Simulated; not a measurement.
# N on W(100): change of the work function, part 2 of 5

Wanted: Δφ(θ) for N/W(100), starting from the hollow site.

Plane-wave DFT, PBE, built-in PAW (the session's first sound run).

So far, work function, upper face (eV): step 2 (the clean slab) 4.14.

## (3) The covered slab, k-mesh 4×4×1, coverage 0.111 ML

System of this step: W45N (N/W(100)). The cell holds 46 atoms: 45 W and 1 N. Cell: a = 9.480 Å, b = 9.480 Å, c = 24.886 Å, α = 90.0°, β = 90.0°, γ = 90.0°. Vacuum lies along c.

The clean slab as it ended is repeated in the plane and the adsorbate is set on one face; the cell's size fixes the coverage, and the k-mesh shrinks with it to keep the sampling density about even. Adsorbate and upper layers relax, since the dipole depends on the height.

Contents of input.yaml:

```yaml
crystal:
  lattice:
    - [9.48, 0.0, 0.0]
    - [0.0, 9.48, 0.0]
    - [0.0, 0.0, 24.886267364]
  atoms:
    - { symbol: W, position: [0.0, 0.0, 0.3616452346] }
    - { symbol: W, position: [0.1666666667, 0.1666666667, 0.4251340647] }
    - { symbol: W, position: [0.0, 0.0, 0.488499913] }
    - { symbol: W, position: [0.1666666667, 0.1666666667, 0.554531112] }
    - { symbol: W, position: [0.0, 0.0, 0.6118188984] }
    - { symbol: W, position: [0.0, 0.3333333333, 0.3616452346] }
    - { symbol: W, position: [0.1666666667, 0.5, 0.4251340647] }
    - { symbol: W, position: [0.0, 0.3333333333, 0.488499913] }
    - { symbol: W, position: [0.1666666667, 0.5, 0.554531112] }
    - { symbol: W, position: [0.0, 0.3333333333, 0.6118188984] }
    - { symbol: W, position: [0.0, 0.6666666667, 0.3616452346] }
    - { symbol: W, position: [0.1666666667, 0.8333333333, 0.4251340647] }
    - { symbol: W, position: [0.0, 0.6666666667, 0.488499913] }
    - { symbol: W, position: [0.1666666667, 0.8333333333, 0.554531112] }
    - { symbol: W, position: [0.0, 0.6666666667, 0.6118188984] }
    - { symbol: W, position: [0.3333333333, 0.0, 0.3616452346] }
    - { symbol: W, position: [0.5, 0.1666666667, 0.4251340647] }
    - { symbol: W, position: [0.3333333333, 0.0, 0.488499913] }
    - { symbol: W, position: [0.5, 0.1666666667, 0.554531112] }
    - { symbol: W, position: [0.3333333333, 0.0, 0.6118188984] }
    - { symbol: W, position: [0.3333333333, 0.3333333333, 0.3616452346] }
    - { symbol: W, position: [0.5, 0.5, 0.4251340647] }
    - { symbol: W, position: [0.3333333333, 0.3333333333, 0.488499913] }
    - { symbol: W, position: [0.5, 0.5, 0.554531112] }
    - { symbol: W, position: [0.3333333333, 0.3333333333, 0.6118188984] }
    - { symbol: W, position: [0.3333333333, 0.6666666667, 0.3616452346] }
    - { symbol: W, position: [0.5, 0.8333333333, 0.4251340647] }
    - { symbol: W, position: [0.3333333333, 0.6666666667, 0.488499913] }
    - { symbol: W, position: [0.5, 0.8333333333, 0.554531112] }
    - { symbol: W, position: [0.3333333333, 0.6666666667, 0.6118188984] }
    - { symbol: W, position: [0.6666666667, 0.0, 0.3616452346] }
    - { symbol: W, position: [0.8333333333, 0.1666666667, 0.4251340647] }
    - { symbol: W, position: [0.6666666667, 0.0, 0.488499913] }
    - { symbol: W, position: [0.8333333333, 0.1666666667, 0.554531112] }
    - { symbol: W, position: [0.6666666667, 0.0, 0.6118188984] }
    - { symbol: W, position: [0.6666666667, 0.3333333333, 0.3616452346] }
    - { symbol: W, position: [0.8333333333, 0.5, 0.4251340647] }
    - { symbol: W, position: [0.6666666667, 0.3333333333, 0.488499913] }
    - { symbol: W, position: [0.8333333333, 0.5, 0.554531112] }
    - { symbol: W, position: [0.6666666667, 0.3333333333, 0.6118188984] }
    - { symbol: W, position: [0.6666666667, 0.6666666667, 0.3616452346] }
    - { symbol: W, position: [0.8333333333, 0.8333333333, 0.4251340647] }
    - { symbol: W, position: [0.6666666667, 0.6666666667, 0.488499913] }
    - { symbol: W, position: [0.8333333333, 0.8333333333, 0.554531112] }
    - { symbol: W, position: [0.6666666667, 0.6666666667, 0.6118188984] }
    - { symbol: "N", position: [0.1666666667, 0.1666666667, 0.6383547654] }
kpoints:
  mp_grid: { grid: [4, 4, 1] }
hamiltonian:
  xc: pbe
scf:
  occupations: { method: fermi_dirac, width: 0.1 }
  convergence: { dr2_threshold: 1.0e-08 }
efield:
  axis: 3
  dipole_correction: true
  ramp_position: 0.97
  ramp_width: 0.06
relax:
  f_tol: 0.02
  max_steps: 60
  constraints:
    - { sites: [0, 1, 5, 6, 10, 11, 15, 16, 20, 21, 25, 26, 30, 31, 35, 36, 40, 41] }
output:
  bader: true
  write_potential: true
  write_density: true
  volumetric_format: npy
```

The run is started by

```bash
> dft run input.yaml --threads 4 --pin off --max-ram 12288MiB --backend cpu --events-out ev --progress --plain --runs-dir out
```

Numbers of over 12 decimals in the logs are rounded to 6 here.

The log of the run:

```text
[...]
Crystal: 46 atoms, lattice volume = 2236.539 Å³
Basis set: ecut = 420 eV, 43779 PW (Γ), exchange–correlation on 128×128×360 points (8 copies of the dense FFT grid, shifted against one another)
Bands: 381, of which v1, the nominal top of the filled ones, is band 318 counted from 1 (317 counted from 0)
Symmetry: 8 space group operations
[...]
k-points: 6 of 16
[...]
SCF iter   1: F=—  HF=-467657.521409 eV  |F-HF|=—  |Δ(HF+E_count)|=         —  Δρ=6.00e-3  dr2=2.85e0  ethr=1.77e-3  p=0.001 e·Å  D=1.10e-4 V/Å  ΔV_dip=-0.00 eV  dr2_dipole=1.35e-1  V_vac-E_F(+/−)=4.35/4.35 eV  ⟨swp⟩=11.8  Hψ=12081  notcnv=0
[...]
SCF iter  11: F=-467657.274484 eV  HF=-467657.274484 eV  |F-HF|=8.15e-10  |Δ(HF+E_count)|=   1.16e-8  Δρ=1.92e-7  dr2=2.56e-9  ethr=1.57e-12  p=0.085 e·Å  D=6.88e-3 V/Å  ΔV_dip=-0.17 eV  dr2_dipole=1.25e-11  V_vac-E_F(+/−)=4.08/4.25 eV  ⟨swp⟩=10.3  Hψ=14688  notcnv=0
SCF 1 converged in 11 iterations: F = -467657.274484 eV  dr2 = 2.56e-9
[...]
relax step   1: F+E_penalty+E_count = -467657.27448353 eV  Δ(F+E_penalty+E_count) = +0.000e0 eV  max|allowed force component| = 2.797e0 eV/Å  Δτ_max = 0.0000 Å  (11 SCF iters, accepted)
[...]
iter 1 solved again at ethr=4.53e-4 eV; its pass at ethr=3.10e-3 eV (dr2=2.88e0 eV) is discarded
[...]
SCF iter  11: F=-467657.789660 eV  HF=-467657.789660 eV  |F-HF|=2.50e-9  |Δ(HF+E_count)|=   1.71e-8  Δρ=1.85e-7  dr2=2.08e-9  ethr=1.57e-12  p=0.085 e·Å  D=6.88e-3 V/Å  ΔV_dip=-0.17 eV  dr2_dipole=4.88e-11  V_vac-E_F(+/−)=4.08/4.25 eV  ⟨swp⟩=10.7  Hψ=14828  notcnv=0
SCF 2 converged in 11 iterations: F = -467657.789660 eV  dr2 = 2.08e-9
relax step   2: F+E_penalty+E_count = -467657.78966014 eV  Δ(F+E_penalty+E_count) = -5.152e-1 eV  max|allowed force component| = 1.102e0 eV/Å  Δτ_max = 0.1952 Å  (11 SCF iters, accepted)
SCF iter   1: F=—  HF=-467658.009247 eV  |F-HF|=—  |Δ(HF+E_count)|=         —  Δρ=2.80e-3  dr2=3.80e-1  ethr=8.69e-4  p=0.085 e·Å  D=6.88e-3 V/Å  ΔV_dip=-0.17 eV  dr2_dipole=4.33e-2  V_vac-E_F(+/−)=4.08/4.25 eV  ⟨swp⟩=4.8  Hψ=4447  notcnv=0
[...]
SCF iter  10: F=-467657.980371 eV  HF=-467657.980371 eV  |F-HF|=3.84e-9  |Δ(HF+E_count)|=   3.75e-8  Δρ=2.21e-7  dr2=2.80e-9  ethr=1.57e-12  p=0.094 e·Å  D=7.58e-3 V/Å  ΔV_dip=-0.19 eV  dr2_dipole=4.17e-11  V_vac-E_F(+/−)=4.06/4.25 eV  ⟨swp⟩=11.0  Hψ=16096  notcnv=0
SCF 3 converged in 10 iterations: F = -467657.980371 eV  dr2 = 2.80e-9
relax step   3: F+E_penalty+E_count = -467657.98037118 eV  Δ(F+E_penalty+E_count) = -1.907e-1 eV  max|allowed force component| = 5.405e-1 eV/Å  Δτ_max = 0.0628 Å  (10 SCF iters, accepted)
[...]
relax step   4: F+E_penalty+E_count = -467658.05712811 eV  Δ(F+E_penalty+E_count) = -7.676e-2 eV  max|allowed force component| = 2.645e-1 eV/Å  Δτ_max = 0.0611 Å  (9 SCF iters, accepted)
[...]
relax step   5: F+E_penalty+E_count = -467658.09535534 eV  Δ(F+E_penalty+E_count) = -3.823e-2 eV  max|allowed force component| = 2.200e-1 eV/Å  Δτ_max = 0.0487 Å  (9 SCF iters, accepted)
[...]
relax step   6: F+E_penalty+E_count = -467658.14868878 eV  Δ(F+E_penalty+E_count) = -5.333e-2 eV  max|allowed force component| = 1.715e-1 eV/Å  Δτ_max = 0.0934 Å  (10 SCF iters, accepted)
[...]
relax step   7: F+E_penalty+E_count = -467658.16114314 eV  Δ(F+E_penalty+E_count) = -1.245e-2 eV  max|allowed force component| = 5.211e-2 eV/Å  Δτ_max = 0.0241 Å  (9 SCF iters, accepted)
SCF iter   1: F=—  HF=-467658.160419 eV  |F-HF|=—  |Δ(HF+E_count)|=         —  Δρ=2.47e-4  dr2=3.81e-3  ethr=4.98e-6  p=0.056 e·Å  D=4.55e-3 V/Å  ΔV_dip=-0.11 eV  dr2_dipole=4.52e-4  V_vac-E_F(+/−)=4.13/4.24 eV  ⟨swp⟩=2.2  Hψ=3666  notcnv=0
[...]
SCF iter   7: F=-467658.161887 eV  HF=-467658.161887 eV  |F-HF|=1.02e-8  |Δ(HF+E_count)|=   5.93e-8  Δρ=3.52e-7  dr2=5.11e-9  ethr=1.57e-12  p=0.056 e·Å  D=4.56e-3 V/Å  ΔV_dip=-0.11 eV  dr2_dipole=1.95e-10  V_vac-E_F(+/−)=4.13/4.24 eV  ⟨swp⟩=9.5  Hψ=17037  notcnv=0
SCF 8 converged in 7 iterations: F = -467658.161887 eV  dr2 = 5.11e-9
relax step   8: F+E_penalty+E_count = -467658.16188709 eV  Δ(F+E_penalty+E_count) = -7.440e-4 eV  max|allowed force component| = 1.674e-2 eV/Å  Δτ_max = 0.0069 Å  (7 SCF iters, accepted)
NSCF: frozen V_eff on 6 k-points
[...]
SCF converged after 7 iterations
Free energy (F): -467658.161887 eV
[...]
Internal energy: -467656.690499 eV  (E = F + TS)
E sigma→0 (E₀):  -467657.426193 eV
Entropy (-TS):   -1.471388 eV (-31.987 meV/atom)
Fermi energy:    4.484859 eV
Dipole field:    D = 0.004563 V/Å  (p = 0.056403 e·Å, saw-weighted, corrected)
Work function:   Φ+ = 4.1295 eV   Φ− = 4.2431 eV
[...]
--- Forces (eV/Å), atoms counted from 1 ---
  atom   1  W     -0.02407489    -0.02407489     1.27944777
  atom   2  W      0.00000000     0.00000000    -1.38828561
  atom   3  W     -0.00142035    -0.00142035     0.01039498
  atom   4  W      0.00000000     0.00000000     0.00148270
  atom   5  W     -0.00407255    -0.00407255    -0.00195995
  atom   6  W     -0.02407489     0.02407489     1.27944777
  atom   7  W      0.00000000     0.05886364    -1.17627690
  atom   8  W     -0.00142035     0.00142035     0.01039498
  atom   9  W      0.00000000    -0.00586320    -0.00138579
  atom  10  W     -0.00407255     0.00407255    -0.00195995
  atom  11  W      0.08202463     0.00000000     1.27359539
  atom  12  W      0.00000000    -0.05886364    -1.17627690
  atom  13  W     -0.00077946     0.00000000    -0.00322800
  atom  14  W      0.00000000     0.00586320    -0.00138579
  atom  15  W     -0.00052748     0.00000000     0.00505717
  atom  16  W      0.02407489    -0.02407489     1.27944777
  atom  17  W      0.05886364     0.00000000    -1.17627690
  atom  18  W      0.00142035    -0.00142035     0.01039498
  atom  19  W     -0.00586320     0.00000000    -0.00138579
  atom  20  W      0.00407255    -0.00407255    -0.00195995
  atom  21  W      0.02407489     0.02407489     1.27944777
  atom  22  W     -0.00116049    -0.00116049    -1.34346095
  atom  23  W      0.00142035     0.00142035     0.01039498
  atom  24  W      0.00878731     0.00878731     0.00111125
  atom  25  W      0.00407255     0.00407255    -0.00195995
  atom  26  W     -0.08202463     0.00000000     1.27359539
  atom  27  W     -0.00116049     0.00116049    -1.34346095
  atom  28  W      0.00077946     0.00000000    -0.00322800
  atom  29  W      0.00878731    -0.00878731     0.00111125
  atom  30  W      0.00052748     0.00000000     0.00505717
  atom  31  W      0.00000000     0.08202463     1.27359539
  atom  32  W     -0.05886364     0.00000000    -1.17627690
  atom  33  W      0.00000000    -0.00077946    -0.00322800
  atom  34  W      0.00586320     0.00000000    -0.00138579
  atom  35  W      0.00000000    -0.00052748     0.00505717
  atom  36  W      0.00000000    -0.08202463     1.27359539
  atom  37  W      0.00116049    -0.00116049    -1.34346095
  atom  38  W      0.00000000     0.00077946    -0.00322800
  atom  39  W     -0.00878731     0.00878731     0.00111125
  atom  40  W      0.00000000     0.00052748     0.00505717
  atom  41  W      0.00000000     0.00000000     1.23518118
  atom  42  W      0.00116049     0.00116049    -1.34346095
  atom  43  W      0.00000000     0.00000000    -0.01673558
  atom  44  W     -0.00878731    -0.00878731     0.00111125
  atom  45  W      0.00000000     0.00000000     0.00500074
  atom  46  N      0.00000000     0.00000000    -0.00979740
  max |Σ_I F_I| component: 2.59e-5 eV/Å
--- Band table (eV; the first three rows and the last of 6) ---
  k-point 0: bands = [... 314 lower, 4.4741, 4.4985, 4.4985, 4.5018, 4.5366, 4.5593, 4.5593, 4.6871, ... 59 higher]
  k-point 1: bands = [... 314 lower, 4.3306, 4.4145, 4.4614, 4.5079, 4.5190, 4.5361, 4.6162, 4.6641, ... 59 higher]
  k-point 2: bands = [... 314 lower, 4.3020, 4.3434, 4.3991, 4.5408, 4.5840, 4.6235, 4.6475, 4.6568, ... 59 higher]
  k-point 5: bands = [... 314 lower, 4.3625, 4.3625, 4.4115, 4.5833, 4.5944, 4.5999, 4.5999, 4.6035, ... 59 higher]
--- Relaxed structure (8 steps of the walk, 8 accepted, 0 SCFs on fresh bases) ---
  F+E_penalty+E_count = -467658.16188709 eV   max|allowed force component| = 1.674e-2 eV/Å
  atoms:
    - { symbol: W, position: [1.666665959832375e-11, 1.666665959832375e-11, 0.361645] }
    - { symbol: W, position: [0.166667, 0.166667, 0.425134] }
    - { symbol: W, position: [-0.000848486, -0.000848486, 0.488632] }
    - { symbol: W, position: [0.166667, 0.166667, 0.548694] }
    - { symbol: W, position: [0.010159, 0.010159, 0.613749] }
    - { symbol: W, position: [1.666665959832375e-11, 0.333333, 0.361645] }
    - { symbol: W, position: [0.166667, 0.500000, 0.425134] }
    - { symbol: W, position: [-0.000848486, 0.334182, 0.488632] }
    - { symbol: W, position: [0.166667, 0.502061, 0.556346] }
    - { symbol: W, position: [0.010159, 0.323174, 0.613749] }
    - { symbol: W, position: [1.666665959832375e-11, 0.666667, 0.361645] }
    - { symbol: W, position: [0.166667, 0.833333, 0.425134] }
    - { symbol: W, position: [0.00134135, 0.666667, 0.488512] }
    - { symbol: W, position: [0.166667, 0.831272, 0.556346] }
    - { symbol: W, position: [-0.025814, 0.666667, 0.613715] }
    - { symbol: W, position: [0.333333, 1.666665959832375e-11, 0.361645] }
    - { symbol: W, position: [0.500000, 0.166667, 0.425134] }
    - { symbol: W, position: [0.334182, -0.000848486, 0.488632] }
    - { symbol: W, position: [0.502061, 0.166667, 0.556346] }
    - { symbol: W, position: [0.323174, 0.010159, 0.613749] }
    - { symbol: W, position: [0.333333, 0.333333, 0.361645] }
    - { symbol: W, position: [0.500000, 0.500000, 0.425134] }
    - { symbol: W, position: [0.334182, 0.334182, 0.488632] }
    - { symbol: W, position: [0.498816, 0.498816, 0.553134] }
    - { symbol: W, position: [0.323174, 0.323174, 0.613749] }
    - { symbol: W, position: [0.333333, 0.666667, 0.361645] }
    - { symbol: W, position: [0.500000, 0.833333, 0.425134] }
    - { symbol: W, position: [0.331992, 0.666667, 0.488512] }
    - { symbol: W, position: [0.498816, 0.834517, 0.553134] }
    - { symbol: W, position: [0.359147, 0.666667, 0.613715] }
    - { symbol: W, position: [0.666667, 1.666665959832375e-11, 0.361645] }
    - { symbol: W, position: [0.833333, 0.166667, 0.425134] }
    - { symbol: W, position: [0.666667, 0.00134135, 0.488512] }
    - { symbol: W, position: [0.831272, 0.166667, 0.556346] }
    - { symbol: W, position: [0.666667, -0.025814, 0.613715] }
    - { symbol: W, position: [0.666667, 0.333333, 0.361645] }
    - { symbol: W, position: [0.833333, 0.500000, 0.425134] }
    - { symbol: W, position: [0.666667, 0.331992, 0.488512] }
    - { symbol: W, position: [0.834517, 0.498816, 0.553134] }
    - { symbol: W, position: [0.666667, 0.359147, 0.613715] }
    - { symbol: W, position: [0.666667, 0.666667, 0.361645] }
    - { symbol: W, position: [0.833333, 0.833333, 0.425134] }
    - { symbol: W, position: [0.666667, 0.666667, 0.488872] }
    - { symbol: W, position: [0.834517, 0.834517, 0.553134] }
    - { symbol: W, position: [0.666667, 0.666667, 0.616158] }
    - { symbol: N, position: [0.166667, 0.166667, 0.636869] }
--- Bader charges: 46 sites ---
  site symbol  charge [e]  shift [e]
     0      W     -0.0890     0.0000
     1      W      0.0918     0.0000
     2      W      0.0535     0.0000
     3      W      0.2945     0.0007
     4      W      0.2431     0.0005
     5      W     -0.0890     0.0000
     6      W      0.0581     0.0000
     7      W      0.0535     0.0000
     8      W      0.0720     0.0000
     9      W      0.2431     0.0005
    10      W     -0.0859     0.0000
    11      W      0.0582     0.0000
    12      W      0.0670     0.0000
    13      W      0.0720     0.0000
    14      W     -0.1102     0.0001
    15      W     -0.0890     0.0000
    16      W      0.0582     0.0000
    17      W      0.0535     0.0000
    18      W      0.0720     0.0000
    19      W      0.2431     0.0005
    20      W     -0.0890     0.0000
    21      W      0.0722     0.0000
    22      W      0.0535     0.0000
    23      W      0.0184     0.0001
    24      W      0.2431     0.0005
    25      W     -0.0859     0.0000
    26      W      0.0721     0.0000
    27      W      0.0670     0.0000
    28      W      0.0184     0.0001
    29      W     -0.1102     0.0001
    30      W     -0.0859     0.0000
    31      W      0.0582     0.0000
    32      W      0.0670     0.0000
    33      W      0.0720     0.0000
    34      W     -0.1102     0.0001
    35      W     -0.0859     0.0000
    36      W      0.0722     0.0000
    37      W      0.0670     0.0000
    38      W      0.0184     0.0001
    39      W     -0.1102     0.0001
    40      W     -0.0949     0.0000
    41      W      0.0722     0.0000
    42      W      0.0230     0.0000
    43      W      0.0184     0.0001
    44      W     -0.0623     0.0000
    45      N     -1.4492     0.0026
  estimated error of the sums over rays = 1.0e-3 e
```

Wall time 44 min (4 threads of Arm Neoverse V1, shared host); peak memory 8.6 GiB; 2.9 h of CPU time.

This run has no spin polarisation although its electron count is odd.

Relaxation path:

```csv
step,energy less that of the first step (eV),largest force component (eV/Å)
1,0.0000,2.7966
2,-0.5152,1.1018
3,-0.7059,0.5405
4,-0.7826,0.2645
5,-0.8209,0.2200
6,-0.8742,0.1715
7,-0.8867,0.0521
8,-0.8874,0.0167
```

The run keeps the 8 symmetry operations that it works with, so distortions that break them were not tested.

The atoms that moved most (Å):

```
atom      dx      dy      dz  length
 W35   0.000  -0.245   0.047   0.249
 W15  -0.245   0.000   0.047   0.249
 W40   0.000   0.245   0.047   0.249
 W30   0.245   0.000   0.047   0.249
  W4   0.000   0.000  -0.145   0.145
 W25  -0.096  -0.096   0.048   0.144
 W10   0.096  -0.096   0.048   0.144
 W20  -0.096   0.096   0.048   0.144
```

Numbers from this step:

```yaml
energy_at_zero_smearing: -467657.4262 eV
work_function_upper_face: 4.130 eV
work_function_lower_face: 4.243 eV
dipole_along_the_normal: 0.05640 e·Å
step_between_the_vacuum_levels: -0.1136 eV
```

Running mean over 1.58 Å of the planar mean; the ramp of the sawtooth is left out. Table of electron's electrostatic potential energy less the Fermi level by z:

```
z (Å)  electron's electrostatic potential energy less the Fermi level (eV)
  3.5                                                                 4.24
  4.0                                                                 4.24
  4.5                                                                 4.24
  5.0                                                                 4.23
  5.5                                                                 4.21
  6.0                                                                 4.15
  6.5                                                                 3.96
  7.0                                                                 3.40
  7.5                                                                 1.68
  8.0                                                                -2.57
  8.5                                                                -7.96
  9.0                                                                -11.3
  9.5                                                                -12.1
 10.0                                                                -12.4
 10.5                                                                -12.5
 11.0                                                                -12.7
 11.5                                                                -12.7
 12.0                                                                -12.6
 12.5                                                                -12.4
 13.0                                                                -12.2
 13.5                                                                -12.4
 14.0                                                                -13.0
 14.5                                                                -13.4
 15.0                                                                -13.0
 15.5                                                                -11.0
 16.0                                                                -6.23
 16.5                                                               -0.742
 17.0                                                                 2.57
 17.5                                                                 3.64
 18.0                                                                 3.97
 18.5                                                                 4.08
 19.0                                                                 4.11
 19.5                                                                 4.12
 20.0                                                                 4.13
 20.5                                                                 4.13
 21.0                                                                 4.13
 21.5                                                                 4.13
```

The relaxation took 8 steps and lowered the energy by 0.89 eV; the largest force on the free atoms ends at 0.017 eV/Å.

The covered face has 4.13 eV, -0.01 eV against the clean one; the bare back face has moved by -0.01 eV, a measure of how thin the slab is.

(Part 2 of 5 ends here.)

[Logs are printed without paths, hosts, clocks, repeated set-up lines and the standing remarks that a program may print on its own settings, such as how far it seeks lower states.]

[Hosts, paths, dates, database ids (printed as entryN), source tags and the programs' standing remarks are cut or masked in the printed files.]

[Maps of the electrostatic potential energy from the program leave out the sawtooth potential of an applied field or a dipole correction, so their vacuum need not be flat; planar profiles and work functions include it.]
